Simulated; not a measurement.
# 1T-MnO2 monolayer in a perpendicular field, part 2 of 4

What dipole does a perpendicular field induce in the 1T-MnO2 monolayer, and does the gap follow? A positive field points along +c.

Plane-wave DFT, PBE+U-D3(BJ), built-in PAW.

So far, gap on the k-mesh (eV): step 2 (relaxation) 2.26.

## Step 3: Atoms held, field 0

A sawtooth potential applies the field, turning back in the middle of the vacuum. With the dipole correction the typed value is the field outside the slab. The induced dipole is small, so the SCF threshold is tight.

The cell differs from the one that the last finished run ended in (c 35.241 → 19.913 Å).

input.yaml reads:

```yaml
crystal:
  lattice:
    - [2.8843086822, 0.0, 0.0]
    - [-1.4421543411, 2.4978845912, 0.0]
    - [0.0, 0.0, 19.9133579095]
  atoms:
    - { symbol: O, position: [0.6666666667, 0.3333333333, 0.451957929], spin: -0.03 }
    - { symbol: Mn, position: [0.0, 0.0, 0.5], spin: 2.66 }
    - { symbol: O, position: [0.3333333333, 0.6666666667, 0.548042071], spin: -0.03 }
magnetization:
  spin_polarized: true
kpoints:
  mp_grid: { grid: [18, 18, 1] }
  band_path:
    path: [[0, 0, 0], [0.5, 0, 0], [0.33333333, 0.33333333, 0], [0, 0, 0]]
    npoints: 16
hamiltonian:
  xc: pbe
  dispersion: d3bj
  hubbard: { sites: [{ species: Mn, l: d, u_eff: 2.0 }] }
scf:
  occupations: { method: fermi_dirac, width: 0.02585 }
  convergence: { dr2_threshold: 1.0e-10 }
efield:
  axis: 3
  dipole_correction: true
  ramp_position: 0.97
  ramp_width: 0.06
  amplitude: 0
output:
  dos: { projected: true, e_range: [-6, 5] }
  bader: true
  write_potential: true
  write_density: true
  volumetric_format: npy
  elf: true
```

Run with:

```bash
$ dft run input.yaml --threads 2 --pin off --max-ram 3072MiB --backend cpu --events-out ev --progress --plain --runs-dir out
```

Numbers of over 12 decimals in the logs are rounded to 6 here.

What it wrote:

```text
[...]
Crystal: 3 atoms, lattice volume = 143.469 Å³
Basis set: ecut = 420 eV, 2803 PW (Γ)
Bands: 19, of which v1, the nominal top of the filled ones, is band 14 counted from 1 (13 counted from 0)
Symmetry: 6 space group operations
k-points: 37 of 324 (time reversal used)
[...]
Starting moments: Σ|m| = 2.72 μB on 3 of 3 sites
[...]
SCF iter   1: F=—  HF=-5034.595974 eV  |F-HF|=—  |Δ(HF+E_count)|=         —  Δρ=6.46e-2 (↑4.91e-2 ↓6.46e-2)  dr2=1.58e1  dr2_m=5.57e-1  M=3.000 μB ∫|m|=3.167 μB  β_m=0.30  ethr=3.10e-3  p=0.000 e·Å  D=1.17e-13 V/Å  ΔV_dip=-0.00 eV  dr2_dipole=3.17e-9  V_vac-E_F(+/−)=7.47/7.47 eV  ⟨swp⟩=8.1  Hψ=8224  notcnv=0
efield: sawtooth ramp at fractional position 0.9700 (set: `efield.ramp_position`, or a place that a band, a saddle search or an elastic batch's reference lends), width 0.0600; the density the first Hamiltonian is built on has a dipole p = 0.000 e·Å; the dipole correction subtracts the counter field D = 1.17e-13 V/Å, which shifts the + side's vacuum level by -0.00 eV against the − side's; the planar-averaged density in the ramp window peaks in size at 1.3e-6 e/Å³
[...]
SCF iter   2: F=—  HF=-5034.077811 eV  |F-HF|=—  |Δ(HF+E_count)|=   5.18e-1  Δρ=6.57e-2 (↑6.57e-2 ↓5.41e-2)  dr2=1.92e1  dr2_m=1.56e-1  M=2.858 μB ∫|m|=2.869 μB  β_m=1.00  ethr=3.10e-3  p=-0.000 e·Å  D=-2.68e-5 V/Å  ΔV_dip=0.00 eV  dr2_dipole=2.79e-8  V_vac-E_F(+/−)=9.58/9.57 eV  ⟨swp⟩=4.1  Hψ=4484  notcnv=0  defer=74  κ⁻¹=1.0e0(r=1)
[...]
SCF iter  10: F=—  HF=-5032.640805 eV  |F-HF|=—  |Δ(HF+E_count)|=   3.94e-3  Δρ=4.08e-4 (↑4.08e-4 ↓2.98e-4)  dr2=5.04e-4  dr2_m=6.49e-6  M=3.000 μB ∫|m|=3.234 μB  β_m=1.20  ethr=4.89e-7  p=-0.000 e·Å  D=-1.37e-5 V/Å  ΔV_dip=0.00 eV  dr2_dipole=6.67e-9  V_vac-E_F(+/−)=7.14/7.14 eV  ⟨swp⟩=2.6  Hψ=2721  notcnv=0  defer=62  κ⁻¹=1.0e0(r=1)
density mixer auto → broyden: gapped, with few screened modes (density of states about μ 0.09 of a free-electron gas's, 12 screened modes)
SCF iter  11: F=—  HF=-5032.642347 eV  |F-HF|=—  |Δ(HF+E_count)|=   1.54e-3  Δρ=1.98e-4 (↑1.98e-4 ↓1.91e-4)  dr2=2.16e-4  dr2_m=2.91e-6  M=3.000 μB ∫|m|=3.234 μB  β_m=1.20  ethr=4.89e-7  p=0.000 e·Å  D=1.49e-5 V/Å  ΔV_dip=-0.00 eV  dr2_dipole=8.11e-9  V_vac-E_F(+/−)=7.12/7.13 eV  ⟨swp⟩=2.0  Hψ=2672  notcnv=0  defer=62  κ⁻¹=4.2e-2(r=2)
[...]
SCF iter  21: F=-5032.645119 eV  HF=-5032.645119 eV  |F-HF|=4.18e-11  |Δ(HF+E_count)|=  1.32e-10  Δρ=9.02e-8 (↑8.29e-8 ↓9.02e-8)  dr2=9.36e-12  dr2_m=1.42e-12  M=3.000 μB ∫|m|=3.230 μB  ethr=1.00e-12  p=-0.000 e·Å  D=-6.45e-9 V/Å  ΔV_dip=0.00 eV  dr2_dipole=2.83e-15  V_vac-E_F(+/−)=7.14/7.14 eV  ⟨swp⟩=2.0  Hψ=2715  notcnv=0
SCF 1 converged in 21 iterations: F = -5032.645119 eV  dr2 = 9.36e-12
[...]
this state was not tested for a lower state beside it, because the mixer in use, unlike msr1, does not test its closes by its own steps (another_mixer; see scf.mixing.algorithm and scf.lower_state_search)
NSCF: frozen V_eff on 49 k-points
efield: sawtooth ramp at fractional position 0.9700 (kept from the solve that this one continues, or follows in the run), width 0.0600; the density the first Hamiltonian is built on has a dipole p = -0.000 e·Å; the dipole correction subtracts the counter field D = -6.45e-9 V/Å, which shifts the + side's vacuum level by +0.00 eV against the − side's; the planar-averaged density in the ramp window peaks in size at 1.5e-6 e/Å³
SCF converged after 21 iterations
Magnetization: 3.0000 μB (15.0000 up, 12.0000 down)
Absolute magnetization: 3.2316 μB (∫|ρ↑−ρ↓|, with the PAW one-centre terms)
[...]
Per-site moments (μB) at R_I (Å): [(-0.032524, 0.792206), (2.656655, 0.792206), (-0.032524, 0.792206)]
Free energy (F): -5032.645119 eV
[...]
Internal energy: -5032.645119 eV  (E = F + TS)
E sigma→0 (E₀):  -5032.645119 eV
Fermi energy:    -3.620391 eV
Dipole field:    D = 0.000000 V/Å  (p = 0.000000 e·Å, saw-weighted, corrected)
Work function:   Φ+ = 7.1391 eV   Φ− = 7.1392 eV
Levels:          The Fermi level and band energies are counted from a zero that moves with the ramp; work functions are not
[...]
--- Band table (eV; the first three rows and the last of 74) ---
  k-point 0 ↑: bands = [... 10 lower, -7.4761, -5.6813, -5.3246, -5.3246, -4.8761, -1.3319, -1.3319, 2.5532, ... 1 higher]
  k-point 1 ↑: bands = [... 10 lower, -7.5346, -5.6090, -5.4791, -5.2948, -4.8076, -1.4410, -1.3552, 2.6574, ... 1 higher]
  k-point 2 ↑: bands = [... 10 lower, -7.6861, -5.7579, -5.4212, -5.2327, -4.7444, -1.7304, -1.4157, 2.9522, ... 1 higher]
  k-point 36 ↓: bands = [... 10 lower, -6.6800, -6.6800, -2.1116, -1.4882, -1.4882, -0.3843, -0.3843, 9.4901, ... 1 higher]
Occupation matrices written to <dir>
--- Bader charges: 3 sites ---
  site symbol  charge [e]  shift [e]    m [muB]
     0      O     -0.9427     0.0043     0.0062
     1     Mn      1.8855     0.0086     2.9876
     2      O     -0.9427     0.0043     0.0062
  estimated error of the sums over rays = 4.4e-4 e
```

The job ended after 22 s (2 threads of Intel Xeon 6975P-C (Granite Rapids), shared host; peak memory 0.63 GiB; 43 s of CPU time).

In the SCF lines HF is the Harris–Foulkes energy and dr2 the Hartree energy of the density residual, in eV; the loop may stop once dr2 is under the threshold and the program's other checks hold. Hψ counts applications of the Hamiltonian.

This step gave:

- total moment: 3 μB
- site moments: -0.03252, 2.657, -0.03252 μB
- gap on the k-mesh: 2.227 eV
- dipole along the normal: 6.19e-8 e·Å
- gap along the path: 2.224 eV
- ionisation energy, upper face: 8.260 eV
- electron affinity, upper face: 6.036 eV
- gap, the smaller of path and mesh: 2.224 eV

Running mean over a fixed 2.5 Å (it still follows the layers) of the planar mean; the ramp of the sawtooth is left out. The electron's electrostatic potential energy less the Fermi level by z:

| z (Å) | electron's electrostatic potential energy less the Fermi level (eV) |
| --- | --- |
| 3.0 | 7.14 |
| 3.5 | 7.14 |
| 4.0 | 7.14 |
| 4.5 | 7.14 |
| 5.0 | 7.14 |
| 5.5 | 7.14 |
| 6.0 | 7.13 |
| 6.5 | 7.11 |
| 7.0 | 6.94 |
| 7.5 | 5.77 |
| 8.0 | 2.87 |
| 8.5 | -1.10 |
| 9.0 | -5.48 |
| 9.5 | -9.13 |
| 10.0 | -10.6 |
| 10.5 | -8.60 |
| 11.0 | -4.75 |
| 11.5 | -0.361 |
| 12.0 | 3.46 |
| 12.5 | 6.11 |
| 13.0 | 7.00 |
| 13.5 | 7.12 |
| 14.0 | 7.14 |
| 14.5 | 7.14 |
| 15.0 | 7.14 |
| 15.5 | 7.14 |
| 16.0 | 7.14 |
| 16.5 | 7.14 |
| 17.0 | 7.14 |

The density of states has structure finer than the step of the table below, so its rows give means over 0.25 eV, whole bins alone (the curve runs from -6 to 3.1 eV). Peaks (eV: height): total -4.950: 6.42, -4.460: 6.34, -3.160: 6.32, -1.530: 5.55, 1.470: 10.4, 1.910: 8.85, 2.130: 9.05; up -4.900: 3.71, -4.510: 4.27, -2.220: 2.99, -1.590: 4.23, 1.470: 7.22, 1.550: 3.13, 2.050: 3.23; down -5.480: 4.02, -3.630: 3.65, -3.160: 4.37, -1.530: 3.59, 1.530: 4.95, 1.910: 7.34, 2.130: 8.26.

Density of states against energy, zero at the Fermi level of the run, which the smearing sets inside the gap; means over each step; values in states/eV a cell:

| energy (eV) | total | up | down |
| --- | --- | --- | --- |
| -5.75 | 2.36 | 1.49 | 0.873 |
| -5.50 | 2.66 | 0.734 | 1.92 |
| -5.25 | 2.50 | 0.723 | 1.77 |
| -5.00 | 5.28 | 2.81 | 2.47 |
| -4.75 | 2.69 | 1.50 | 1.18 |
| -4.50 | 3.94 | 2.00 | 1.95 |
| -4.25 | 2.59 | 1.84 | 0.747 |
| -4.00 | 1.09 | 1.02 | 0.0697 |
| -3.75 | 1.60 | 0.322 | 1.28 |
| -3.50 | 2.62 | 0.383 | 2.24 |
| -3.25 | 3.27 | 0.991 | 2.28 |
| -3.00 | 2.67 | 1.54 | 1.13 |
| -2.75 | 2.30 | 1.66 | 0.637 |
| -2.50 | 1.84 | 1.08 | 0.762 |
| -2.25 | 3.32 | 2.16 | 1.16 |
| -2.00 | 2.46 | 1.60 | 0.853 |
| -1.75 | 3.31 | 2.33 | 0.977 |
| -1.50 | 3.35 | 2.38 | 0.971 |
| -1.25 | 1.66 | 1.66 | 0 |
| -1.00 | 0.0164 | 0.0164 | 0 |
| -0.75 | 0 | 0 | 0 |
| -0.50 | 0 | 0 | 0 |
| -0.25 | 0 | 0 | 0 |
| 0.00 | 0 | 0 | 0 |
| 0.25 | 0 | 0 | 0 |
| 0.50 | 0 | 0 | 0 |
| 0.75 | 0 | 0 | 0 |
| 1.00 | 0.0454 | 0.0424 | 0.00309 |
| 1.25 | 2.22 | 1.48 | 0.741 |
| 1.50 | 5.82 | 2.88 | 2.94 |
| 1.75 | 3.31 | 1.24 | 2.07 |
| 2.00 | 5.13 | 1.97 | 3.16 |
| 2.25 | 2.94 | 0.432 | 2.50 |
| 2.50 | 0.980 | 0 | 0.980 |
| 2.75 | 0 | 0 | 0 |

Projected DOS per atom over height of the atomic layer and energy from the Fermi level. Layers: O Mn O from below.

Values in states/eV, 22 rows by 3 columns, each cell a mean:
```
0.12 0.45 0.12
0.09 0.68 0.09
0.62 3.48 0.62
0.65 3.03 0.65
0.37 1.37 0.37
0.00 0.00 0.00
0.00 0.00 0.00
0.00 0.00 0.00
0.00 0.00 0.00
0.00 0.00 0.00
0.58 0.38 0.58
1.47 0.57 1.47
1.11 0.60 1.11
0.83 0.55 0.83
0.72 0.97 0.72
1.03 0.86 1.03
0.61 0.48 0.61
0.50 0.96 0.50
0.93 1.34 0.93
1.39 1.66 1.39
0.85 0.78 0.85
0.69 0.99 0.69
```
Columns: height of the atomic layer (Å) from 9 to 10.9; rows upwards: energy from the Fermi level (eV) from -5.96 to 3.04.

Projected DOS per atom, spin up over height of the atomic layer and energy from the Fermi level. Layers: O Mn O from below.

Values in states/eV, 22 rows by 3 columns, each cell a mean:
```
0.00 0.00 0.00
0.01 0.01 0.01
0.43 0.63 0.43
0.54 0.91 0.54
0.33 0.62 0.33
0.00 0.00 0.00
0.00 0.00 0.00
0.00 0.00 0.00
0.00 0.00 0.00
0.00 0.00 0.00
0.57 0.38 0.57
0.92 0.55 0.92
0.64 0.55 0.64
0.45 0.48 0.45
0.37 0.84 0.37
0.16 0.50 0.16
0.07 0.25 0.07
0.32 0.86 0.32
0.32 0.95 0.32
0.63 1.16 0.63
0.16 0.31 0.16
0.36 0.80 0.36
```
Columns: height of the atomic layer (Å) from 9 to 10.9; rows upwards: energy from the Fermi level (eV) from -5.96 to 3.04.

Projected DOS per atom, spin down over height of the atomic layer and energy from the Fermi level. Layers: O Mn O from below.

Ten even steps from '_' (0.00 states/eV) to '@' (2.85 states/eV), each cell a mean:
```
__..__
__::__
__@@__
__##__
__::__
______
______
______
______
______
______
..__..
..__..
..__..
..__..
--..--
..__..
______
::..::
::..::
::..::
..__..
```
Columns: height of the atomic layer (Å) from 9 to 10.9; rows upwards: energy from the Fermi level (eV) from -5.96 to 3.04.

Deep bands are left out, so band numbers here count from the lowest band kept and differ from the log's. Electronic bands along the path, in eV, zero at the Fermi level of the run, which the smearing sets inside the gap; # counts the bands kept:

| point | up #8 | up #9 | up #10 | up #11 | down #5 | down #6 | down #7 | down #8 |
| --- | --- | --- | --- | --- | --- | --- | --- | --- |
| Γ | -1.70 | -1.26 | 2.29 | 2.29 | -1.78 | -1.78 | 1.13 | 1.13 |
| halfway | -1.46 | -1.35 | 1.13 | 2.06 | -2.67 | -1.53 | 1.43 | 1.88 |
| M | -2.35 | -2.13 | 1.52 | 2.13 | -3.16 | -2.30 | 1.32 | 1.82 |
| halfway | -2.15 | -1.72 | 1.52 | 1.72 | -3.12 | -2.46 | 1.50 | 1.90 |
| K | -1.83 | -1.83 | 1.48 | 1.48 | -3.06 | -3.06 | 1.51 | 2.13 |
| halfway | -1.57 | -1.22 | 1.30 | 1.70 | -3.18 | -1.55 | 1.74 | 1.88 |
| Γ | -1.70 | -1.26 | 2.29 | 2.29 | -1.78 | -1.78 | 1.13 | 1.13 |

Spin density in the ca plane at fractional y = 0.000, with atoms of Mn within 0.2 Å of it.

Values in e/Å³, 5 rows by 16 columns, each cell a mean:
```
0.0 0.0 0.0 0.0 0.0 0.0 0.0 0.1 1.9 0.4 0.0 0.0 0.0 0.0 0.0 0.0
0.0 0.0 0.0 0.0 0.0 0.0 0.0 0.0 0.1 0.0 0.0 0.0 0.0 0.0 0.0 0.0
0.0 0.0 0.0 0.0 0.0 0.0 0.0 0.0 0.0 0.0 0.0 0.0 0.0 0.0 0.0 0.0
0.0 0.0 0.0 0.0 0.0 0.0 0.0 0.0 0.3 0.1 0.0 0.0 0.0 0.0 0.0 0.0
0.0 0.0 0.0 0.0 0.0 0.0 0.0 0.1 3.1 0.7 0.0 0.0 0.0 0.0 0.0 0.0
```
Columns run along c (16.0 Å, from fractional 0.07 to 0.88 of the cell), rows up along a (2.9 Å). Atoms in or near the plane, at fractional coordinates: Mn at (0.50, 0.00).

ELF in the ca plane at fractional y = 0.000, with atoms of Mn within 0.2 Å of it. It is the smooth field of the valence electrons, not physical close to the nuclei.

Ten even steps from '0' (0.00) to '9' (0.86), each cell a mean:
```
00000000000000000000026985100000000000000000
00000000000000000001222442221000000000000000
00000000000000000024552113554200000000000000
00000000000000000136774125775310000000000000
00000000000000000135764114765200000000000000
00000000000000000012432222342100000000000000
00000000000000000000114773110000000000000000
00000000000000000000027996200000000000000000
```
Columns run along c (16.0 Å, from fractional 0.07 to 0.88 of the cell), rows up along a (2.9 Å). Atoms in or near the plane, at fractional coordinates: Mn at (0.50, 0.00).

Valence density in the ca plane at fractional y = 0.000, with atoms of Mn within 0.2 Å of it. It is the smooth field of the valence electrons, not physical close to the nuclei.

Ten steps, logarithmic in the rise over the least value, from '0' (0 e/Å³) to '9' (21 e/Å³), each cell a mean:
```
00000000000000000000126986200000000000000000
00000000000000000000124553110000000000000000
00000000000000000001122222210000000000000000
00000000000000000001222112221000000000000000
00000000000000000001222222221000000000000000
00000000000000000000122432210000000000000000
00000000000000000000125775200000000000000000
00000000000000000000037997200000000000000000
```
Columns run along c (16.0 Å, from fractional 0.07 to 0.88 of the cell), rows up along a (2.9 Å). Atoms in or near the plane, at fractional coordinates: Mn at (0.50, 0.00).

The gap is 2.22 eV, with the valence edge 8.26 eV and the conduction edge 6.04 eV under the upper vacuum level.

## Step 4: Single point, field 0.05 V/Å

Changes to input.yaml since step 3:

```diff
@@ -28,6 +28,4 @@
   ramp_width: 0.06
-  amplitude: 0
+  amplitude: 0.05
 output:
-  dos: { projected: true, e_range: [-6, 5] }
-  bader: true
   write_potential: true
@@ -35,2 +33 @@
   volumetric_format: npy
-  elf: true
```

What it wrote:

```text
[...]
Crystal: 3 atoms, lattice volume = 143.469 Å³
Basis set: ecut = 420 eV, 2803 PW (Γ)
Bands: 19, of which v1, the nominal top of the filled ones, is band 14 counted from 1 (13 counted from 0)
Symmetry: 6 space group operations
k-points: 37 of 324 (time reversal used)
[...]
Starting moments: Σ|m| = 2.72 μB on 3 of 3 sites
[...]
k-point 1 ↑: bands = [... 10 lower, -7.5347, -5.6092, -5.4792, -5.2948, -4.8076, -1.4410, -1.3553, 2.6424, ... 1 higher]
  k-point 2 ↑: bands = [... 10 lower, -7.6861, -5.7580, -5.4213, -5.2327, -4.7444, -1.7304, -1.4157, 2.9331, ... 1 higher]
  k-point 36 ↓: bands = [... 10 lower, -6.6849, -6.6752, -2.1116, -1.4891, -1.4875, -0.3850, -0.3837, 9.4842, ... 1 higher]
Occupation matrices written to <dir>
[key lines of the parts left out:]
SCF converged after 20 iterations
Magnetization: 3.0000 μB (15.0000 up, 12.0000 down)
Free energy (F): -5032.645269 eV
Fermi energy:    -3.620431 eV
Dipole field:    D = 0.007593 V/Å  (p = 0.006020 e·Å, saw-weighted, corrected)
```

Wall time 14 s (2 threads); peak memory 0.62 GiB; 26 s of CPU time.

The dipole is 0.00602 e·Å, and the gap 2.224 eV.

## Step 5: Single point, field -0.05 V/Å

Changes to input.yaml since step 4:

```diff
@@ -28,3 +28,3 @@
   ramp_width: 0.06
-  amplitude: 0.05
+  amplitude: -0.05
 output:
```

What it wrote:

```text
[...]
Crystal: 3 atoms, lattice volume = 143.469 Å³
Basis set: ecut = 420 eV, 2803 PW (Γ)
Bands: 19, of which v1, the nominal top of the filled ones, is band 14 counted from 1 (13 counted from 0)
Symmetry: 6 space group operations
k-points: 37 of 324 (time reversal used)
[...]
Starting moments: Σ|m| = 2.72 μB on 3 of 3 sites
[...]
k-point 1 ↑: bands = [... 10 lower, -7.5347, -5.6092, -5.4792, -5.2948, -4.8076, -1.4410, -1.3553, 2.6424, ... 1 higher]
  k-point 2 ↑: bands = [... 10 lower, -7.6861, -5.7580, -5.4213, -5.2327, -4.7444, -1.7305, -1.4157, 2.9330, ... 1 higher]
  k-point 36 ↓: bands = [... 10 lower, -6.6849, -6.6752, -2.1116, -1.4891, -1.4875, -0.3850, -0.3837, 9.4842, ... 1 higher]
Occupation matrices written to <dir>
[key lines of the parts left out:]
SCF converged after 20 iterations
Magnetization: 3.0000 μB (15.0000 up, 12.0000 down)
Free energy (F): -5032.645269 eV
Fermi energy:    -3.620432 eV
Dipole field:    D = -0.007593 V/Å  (p = -0.006020 e·Å, saw-weighted, corrected)
```

Elapsed: 14 s, on 2 threads; peak memory 0.62 GiB; 26 s of CPU time.

The dipole is -0.00602 e·Å, and the gap 2.224 eV.

## Step 6: Atoms held, field 0.1 V/Å

Changes to input.yaml since step 5:

```diff
@@ -28,3 +28,3 @@
   ramp_width: 0.06
-  amplitude: -0.05
+  amplitude: 0.1
 output:
```

What it wrote:

```text
[...]
Crystal: 3 atoms, lattice volume = 143.469 Å³
Basis set: ecut = 420 eV, 2803 PW (Γ)
Bands: 19, of which v1, the nominal top of the filled ones, is band 14 counted from 1 (13 counted from 0)
Symmetry: 6 space group operations
k-points: 37 of 324 (time reversal used)
[...]
Starting moments: Σ|m| = 2.72 μB on 3 of 3 sites
[...]
k-point 1 ↑: bands = [... 10 lower, -7.5348, -5.6095, -5.4793, -5.2950, -4.8077, -1.4412, -1.3554, 2.5982, ... 1 higher]
  k-point 2 ↑: bands = [... 10 lower, -7.6863, -5.7582, -5.4215, -5.2329, -4.7445, -1.7306, -1.4159, 2.8788, ... 1 higher]
  k-point 36 ↓: bands = [... 10 lower, -6.6899, -6.6705, -2.1118, -1.4900, -1.4868, -0.3858, -0.3833, 9.4670, ... 1 higher]
Occupation matrices written to <dir>
[key lines of the parts left out:]
SCF converged after 20 iterations
Magnetization: 3.0000 μB (15.0000 up, 12.0000 down)
Free energy (F): -5032.645721 eV
Fermi energy:    -3.620550 eV
Dipole field:    D = 0.015185 V/Å  (p = 0.012040 e·Å, saw-weighted, corrected)
```

Elapsed: 14 s, on 2 threads; peak memory 0.61 GiB.

The dipole is 0.0120 e·Å, and the gap 2.224 eV.

## Step 7: Single point, field 0.2 V/Å

Changes to input.yaml since step 6:

```diff
@@ -28,3 +28,3 @@
   ramp_width: 0.06
-  amplitude: 0.1
+  amplitude: 0.2
 output:
```

What it wrote:

```text
[...]
Crystal: 3 atoms, lattice volume = 143.469 Å³
Basis set: ecut = 420 eV, 2803 PW (Γ)
Bands: 19, of which v1, the nominal top of the filled ones, is band 14 counted from 1 (13 counted from 0)
Symmetry: 6 space group operations
k-points: 37 of 324 (time reversal used)
[...]
Starting moments: Σ|m| = 2.72 μB on 3 of 3 sites
[...]
k-point 1 ↑: bands = [... 10 lower, -7.5355, -5.6110, -5.4797, -5.2957, -4.8080, -1.4419, -1.3561, 2.4243, ... 1 higher]
  k-point 2 ↑: bands = [... 10 lower, -7.6870, -5.7591, -5.4225, -5.2336, -4.7448, -1.7313, -1.4165, 2.6793, ... 1 higher]
  k-point 36 ↓: bands = [... 10 lower, -6.7003, -6.6615, -2.1124, -1.4923, -1.4859, -0.3878, -0.3826, 9.4041, ... 1 higher]
Occupation matrices written to <dir>
[key lines of the parts left out:]
SCF converged after 20 iterations
Magnetization: 3.0000 μB (15.0000 up, 12.0000 down)
Free energy (F): -5032.647527 eV
Fermi energy:    -3.621029 eV
Dipole field:    D = 0.030376 V/Å  (p = 0.024084 e·Å, saw-weighted, corrected)
```

It took 13 s on 2 threads; peak memory 0.62 GiB; 25 s of CPU time.

The dipole is 0.0241 e·Å, and the gap 2.224 eV.

## Step 8: Atoms held, field 0.3 V/Å

Changes to input.yaml since step 7:

```diff
@@ -28,4 +28,6 @@
   ramp_width: 0.06
-  amplitude: 0.2
+  amplitude: 0.3
 output:
+  dos: { projected: true, e_range: [-6, 5] }
+  bader: true
   write_potential: true
@@ -33 +35,2 @@
   volumetric_format: npy
+  elf: true
```

What it wrote:

```text
[...]
Crystal: 3 atoms, lattice volume = 143.469 Å³
Basis set: ecut = 420 eV, 2803 PW (Γ)
Bands: 19, of which v1, the nominal top of the filled ones, is band 14 counted from 1 (13 counted from 0)
Symmetry: 6 space group operations
k-points: 37 of 324 (time reversal used)
[...]
Starting moments: Σ|m| = 2.72 μB on 3 of 3 sites
[...]
k-point 36 ↓: bands = [... 10 lower, -6.7111, -6.6530, -2.1135, -1.4949, -1.4854, -0.3901, -0.3824, 9.3103, ... 1 higher]
Occupation matrices written to <dir>
--- Bader charges: 3 sites ---
  site symbol  charge [e]  shift [e]    m [muB]
     0      O     -0.9529     0.0043     0.0088
     1     Mn      1.8854     0.0086     2.9876
     2      O     -0.9326     0.0043     0.0035
  estimated error of the sums over rays = 4.3e-4 e
[key lines of the parts left out:]
SCF converged after 20 iterations
Magnetization: 3.0000 μB (15.0000 up, 12.0000 down)
Free energy (F): -5032.650537 eV
Fermi energy:    -3.621828 eV
Dipole field:    D = 0.045565 V/Å  (p = 0.036127 e·Å, saw-weighted, corrected)
```

Run time: 21 s. Hardware: 2 threads; peak memory 0.62 GiB; 41 s of CPU time.

The dipole is 0.0361 e·Å, and the gap 2.223 eV.

[end of part 2 of 4]

[Logs are printed without paths, hosts, clocks, repeated set-up lines and the standing remarks that a program may print on its own settings, such as how far it seeks lower states.]

[Hosts, paths, dates, database ids (printed as entryN), source tags and the programs' standing remarks are cut or masked in the printed files.]

[Maps of the electrostatic potential energy from the program leave out the sawtooth potential of an applied field or a dipole correction, so their vacuum need not be flat; planar profiles and work functions include it.]

[The density of states shown here was stored with 400 of the rows of the run's finer table, so its peaks can read low, often by over a quarter, or be missed, and its means over a window can be off by a tenth or more.]
